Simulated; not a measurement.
# As2PtS2 (heterobilayer): band gap by G0W0 on PBE, part 3 of 3

Aim: the quasiparticle gap of As2PtS2 (heterobilayer), starting from PBE.

PBE, then G0W0 on it, plane waves, PAW. Known limits of the many-body steps: not at the basis limit; coarse mesh for a sheet; no spin polarisation; d states lean on the start; no spin-orbit coupling.

So far. Step 3 (The PBE band structure): The gap is indirect, with the least direct gap 0.64 eV higher. Step 4 (The quasiparticle correction): The gap on the mesh goes from 0.55 eV to 1.17 eV, a correction of +0.62 eV. Between the two edge states, bare exchange in place of the xc potential would open the gap by 3.76 eV, and correlation takes back 3.14 eV. The start differs from the 0.34 eV found before because this mesh misses an edge.

## 5. What spin-orbit coupling does to the gap

Spin-orbit coupling can split or shift the edges; a non-collinear run measures by how much.

This step: DFT, PBE with spin-orbit coupling, plane waves, PAW; PAW set soft_1.

Contents of input.yaml:

```yaml
crystal:
  lattice:
    - [3.6008887354, 0.0, 0.0]
    - [-1.8004443677, 3.1184611211, 0.0]
    - [0.0, 0.0, 35.1]
  atoms:
    - { symbol: Pt, position: [0.0, 0.0, 0.4502861351] }
    - { symbol: S, position: [0.3333333333, 0.6666666667, 0.4844125448] }
    - { symbol: S, position: [0.6666666667, 0.3333333333, 0.4152999303] }
    - { symbol: As, position: [0.0, 0.0, 0.5847000697] }
    - { symbol: As, position: [0.6666666667, 0.3333333333, 0.545929321] }
  periodic: [true, true, false]
kpoints:
  mp_grid: { grid: [6, 6, 1] }
  band_path:
    path:
      - [0.0, 0.0, 0.0]
      - [0.5, 0.0, 0.0]
      - [0.3333333333, 0.3333333333, 0.0]
      - [0.0333333333, 0.0333333333, 0.0]
      - [0.3, 0.0, 0.0]
      - [0.1, 0.1, 0.0]
    npoints: 1
hamiltonian:
  xc: pbe
  pseudopotentials: { kind: paw_fr, paw: { folder: soft_1 } }
scf:
  occupations: { method: fermi_dirac, width: 0.02 }
  n_extra_bands: 10
magnetization:
  noncollinear: true
  spin_orbit: true
output:
  eigenvalues: true
  forces: true
  stress: true
```

On the command line:

```bash
$ dft run input.yaml --threads 4 --pin off --max-ram 17510MiB --backend cpu --events-out ev --progress --plain --runs-dir out
```

Numbers of over 12 decimals in the logs are rounded to 6 here.

The log of the run:

```text
[...]
non-collinear run that drives no moment, with spin-orbit: no starting moment large enough to seed its density (crystal.atoms[].spin), no starting occupations that ask for one, no magnetisation constraint and no magnetic field, so the semilocal B_xc is pinned to zero
Crystal: 5 atoms, lattice volume = 394.146 Å³
Basis set: ecut = 420 eV, 7593 PW (Γ), exchange–correlation on 50×50×480 points (8 copies of the dense FFT grid, shifted against one another)
Bands: 70, of which v1, the nominal top of the filled ones, is band 60 counted from 1 (59 counted from 0)
Symmetry: 6 space group operations + 6 with time reversal
[...]
k-points: 7 of 36 (time reversal used)
Projection manifold: j_resolved (fully-relativistic pseudo-atomic orbitals)
[...]
SCF iter   1: F=—  HF=-24078.521003 eV  |F-HF|=—  |Δ(HF+E_count)|=         —  Δρ=4.04e-2  dr2=8.86e0  dr2_m=0.00e0 (ungated)  ethr=3.10e-3  |M|=0.00e0 ∫|m|=0.00e0 μB  |m|>n=0.0e0 m-floor=0.0e0 τ_xc=0.0e0  β_m=0.30  ⟨swp⟩=17.1  Hψ=3443  notcnv=0
[...]
spin=Noncollinear: Resta preconditioning applied to the charge; magnetization (m_x, m_y, m_z) channels mix plain (no charge-response kernel on spin).
SCF iter   2: F=—  HF=-24077.179821 eV  |F-HF|=—  |Δ(HF+E_count)|=    1.34e0  Δρ=1.36e-2  dr2=2.53e0  dr2_m=0.00e0 (ungated)  ethr=3.10e-3  |M|=0.00e0 ∫|m|=0.00e0 μB  |m|>n=0.0e0 m-floor=0.0e0 τ_xc=0.0e0  β_m=0.64  ⟨swp⟩=4.1  Hψ=1164  notcnv=0  defer=34
[...]
SCF converged after 10 iterations
Magnetization: |M| = 0.0000 μB,  M = (+0.0000, +0.0000, +0.0000) μB
Absolute magnetization: 0.0000 μB (∫|m|)
  site 0: m = (+0.0000, +0.0000, +0.0000) μB, |m| = 0.0000 μB  (R = 0.99 Å)
  site 1: m = (+0.0000, +0.0000, +0.0000) μB, |m| = 0.0000 μB  (R = 0.99 Å)
  site 2: m = (+0.0000, +0.0000, +0.0000) μB, |m| = 0.0000 μB  (R = 1.00 Å)
  site 3: m = (+0.0000, +0.0000, +0.0000) μB, |m| = 0.0000 μB  (R = 1.02 Å)
  site 4: m = (+0.0000, +0.0000, +0.0000) μB, |m| = 0.0000 μB  (R = 1.02 Å)
Free energy (F): -24077.041913 eV
[...]
Internal energy: -24077.041913 eV  (E = F + TS)
E sigma→0 (E₀):  -24077.041913 eV
Entropy (-TS):   -0.000000 eV (-0.000 meV/atom)
Fermi energy:    -4.648533 eV
[...]
--- Forces (eV/Å), atoms counted from 1 ---
  atom   1  Pt     0.00000000     0.00000000    -0.12158561
  atom   2  S     -0.00000000     0.00000000    -0.00932118
  atom   3  S      0.00000000    -0.00000000    -0.12163871
  atom   4  As    -0.00000000     0.00000000     0.13680848
  atom   5  As     0.00000000     0.00000000     0.11568598
  max |Σ_I F_I| component: 5.10e-5 eV/Å
--- 2D stress c σ (N/m, compression-positive) ---
        2.513868       0.000000       0.000000
       -0.000000       2.513868       0.000000
        0.000000       0.000000       0.000000
  P = ½ c Tr σ = 2.5139 N/m
--- Band table (eV; the first three rows and the last of 7) ---
  k-point 0: bands = [... 56 lower, -5.6459, -5.6459, -4.8964, -4.8964, -3.4043, -3.4043, -3.2481, -3.2481, ... 6 higher]
  k-point 1: bands = [... 56 lower, -6.2670, -6.2573, -5.2950, -5.1734, -3.9031, -3.8174, -3.5315, -3.5169, ... 6 higher]
  k-point 2: bands = [... 56 lower, -6.8405, -6.7613, -5.9182, -5.9013, -4.3573, -4.3251, -3.5942, -3.5935, ... 6 higher]
  k-point 6: bands = [... 56 lower, -7.1974, -6.9141, -6.8966, -6.7169, -4.3837, -4.2398, -3.8413, -3.7416, ... 6 higher]
```

Wall time 34 s (4 threads of Arm Neoverse V1, shared host); peak memory 2.2 GiB.

This step gave:

- gap: 0.3117 eV
- valence top at: k = (0.033, 0.033, 0.000)
- conduction bottom at: k = (0.300, 0.000, 0.000)
- least direct gap: 0.8377 eV
- cell height: 35.10 Å
- thickness between outer atoms: 5.946 Å
- ionisation potential (top face): 4.440 eV
- electron affinity (top face): 4.129 eV

The gap stands −0.03 eV against PBE.

With spin-orbit coupling the PBE gap goes from 0.345 eV to 0.312 eV, a change of −0.033 eV, read at the same corners and edge points and on the mesh. Added to the G0W0 gap, 1.167 eV, it gives 1.134 eV.

## 6. Results

```yaml
pbe_gap: 0.34 eV, indirect
g0w0_gap_on_the_mesh: 1.17 eV, from k = Γ to k = (0.000, 0.333, 0.000)
with_the_spin_orbit_change: 1.13 eV
gw_settings: 6×6×1 mesh, 581 empty bands, screening to 75 eV, PAW set soft_1 files
known_limits: not at the basis limit; coarse mesh for a sheet; no spin polarisation; d states lean on the start
```

What this shows: The starting gap on the GW mesh lies 0.21 eV above that of the first step, which used other files or more points, so the gap over the zone is lower by roughly that much. The correction moves the gap on the mesh from 0.55 eV to 1.17 eV (+0.62 eV): the valence edge shifts by −0.19 eV and the conduction edge by +0.43 eV on the run's own scale; in a sheet such absolute shifts are far from their band limit. Z is 0.73 and 0.72 at the edges, as usual for well-defined quasiparticles. The GW step took 12 min, about 82 times the 8.9 s of the PBE step. The run is at finite bands, cutoff and mesh; with a second rung (264 bands and 41 eV gave 1.13 eV, 611 bands and 75 eV 1.17 eV), a line in one over the bands estimates the limit at 1.20 eV on this mesh. The mesh in the plane is coarse for a sheet; gap and any exciton binding can still move on denser ones. The runs have no spin polarisation. For a closed low-spin shell that is the natural state; where a d or f shell is open it is a constraint, and the gap is then not the crystal's own. With d states at the gap, one-shot GW leans hard on its start.

[Paths, hosts, dates, memory and timing lines, banners, echoed tables and standing remarks are left out of the program output.]

[Logs are printed without paths, hosts, clocks, repeated set-up lines and the standing remarks that a program may print on its own settings, such as how far it seeks lower states.]

[Runs of the session that timed out or met a known fault of the program may be left out.]

[Cells called generated may have been cut or substituted from an entry of the Crystallography Open Database or the Materials Project.]

[Hosts, paths, dates, database ids (printed as entryN), source tags and the programs' standing remarks are cut or masked in the printed files.]
